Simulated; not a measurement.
In doubt: masses and optical values from hybrid runs of this build are listed as unsure (in some of the runs), which bears on the screening that GW takes from such a start.

Consider Te2Mo (2H monolayer).

The cell holds 3 atoms: 1 Mo and 2 Te. Cell: a = 3.555 Å, b = 3.555 Å, c = 30.400 Å, α = 90.0°, β = 90.0°, γ = 120.0°. Vacuum lies along c.

```xyz
3
Lattice="3.5552 0.0000 0.0000 -1.7776 3.0789 0.0000 0.0000 0.0000 30.4000" Properties=species:S:1:pos:R:3
Mo    0.0000    2.0526   15.2000
Te    1.7776    1.0263   17.0077
Te    1.7776    1.0263   13.3923
```

The structure was relaxed with PBE. The runs that relaxed it are not among those shown. Spin-orbit coupling is left out unless a run names it. PAW set soft_1, made with PBE.

Gaps computed with an electronic-structure code without a self-energy: HSE06 1.49 eV, r2SCAN 1.15 eV and PBE0 2.15 eV.

What gap should G0W0 on HSE06 give (9×9×1 mesh, 405 empty bands, screening to 66 eV, default PAW files)?

About 1.80 eV: on its mesh the run moves the gap from 1.49 eV by +0.31 eV. Among the scalar-relativistic levels given, HSE06 is nearest (−0.31 eV). Bands and cutoff are finite, so the gap is not at the basis limit. The miss can reach some tenths of an eV and take either sign; the mesh is an error of its own. The mesh in the plane is coarse for a sheet; gap and any exciton binding can still move on denser ones. The many-body steps are scalar-relativistic: spin-orbit coupling is not in them.

Wall times in the study that this comes from, which may hold more runs than are used here (Te2Mo, 3 atoms), all on 1 × NVIDIA H100 80GB HBM3 (shared by up to 6 runs) with 3 threads of AMD EPYC 7R13 (Zen 3), shared host:

| run | level | k-mesh | cutoff | empty bands | screening cutoff | frequencies | wall time |
| --- | --- | --- | --- | --- | --- | --- | --- |
| SCF and bands | HSE06 | 6×6×1 | 420 eV | – | – | – | 33 s |
| SCF and bands | r2SCAN | 9×9×1 | 500 eV | – | – | – | 23 s |
| G0W0 | HSE06 | 9×9×1 | 420 eV | 405 | 66 eV | contour deformation | 4 min |
| SCF and bands | PBE0 | 6×6×1 | 420 eV | – | – | – | 60 s |

[Paths, hosts, dates, memory and timing lines, banners, echoed tables and standing remarks are left out of the program output.]

[Logs are printed without paths, hosts, clocks, repeated set-up lines and the standing remarks that a program may print on its own settings, such as how far it seeks lower states.]

[Runs of the session that timed out or met a known fault of the program may be left out.]

[Cells called generated may have been cut or substituted from an entry of the Crystallography Open Database or the Materials Project.]

[Hosts, paths, dates, database ids (printed as entryN), source tags and the programs' standing remarks are cut or masked in the printed files.]
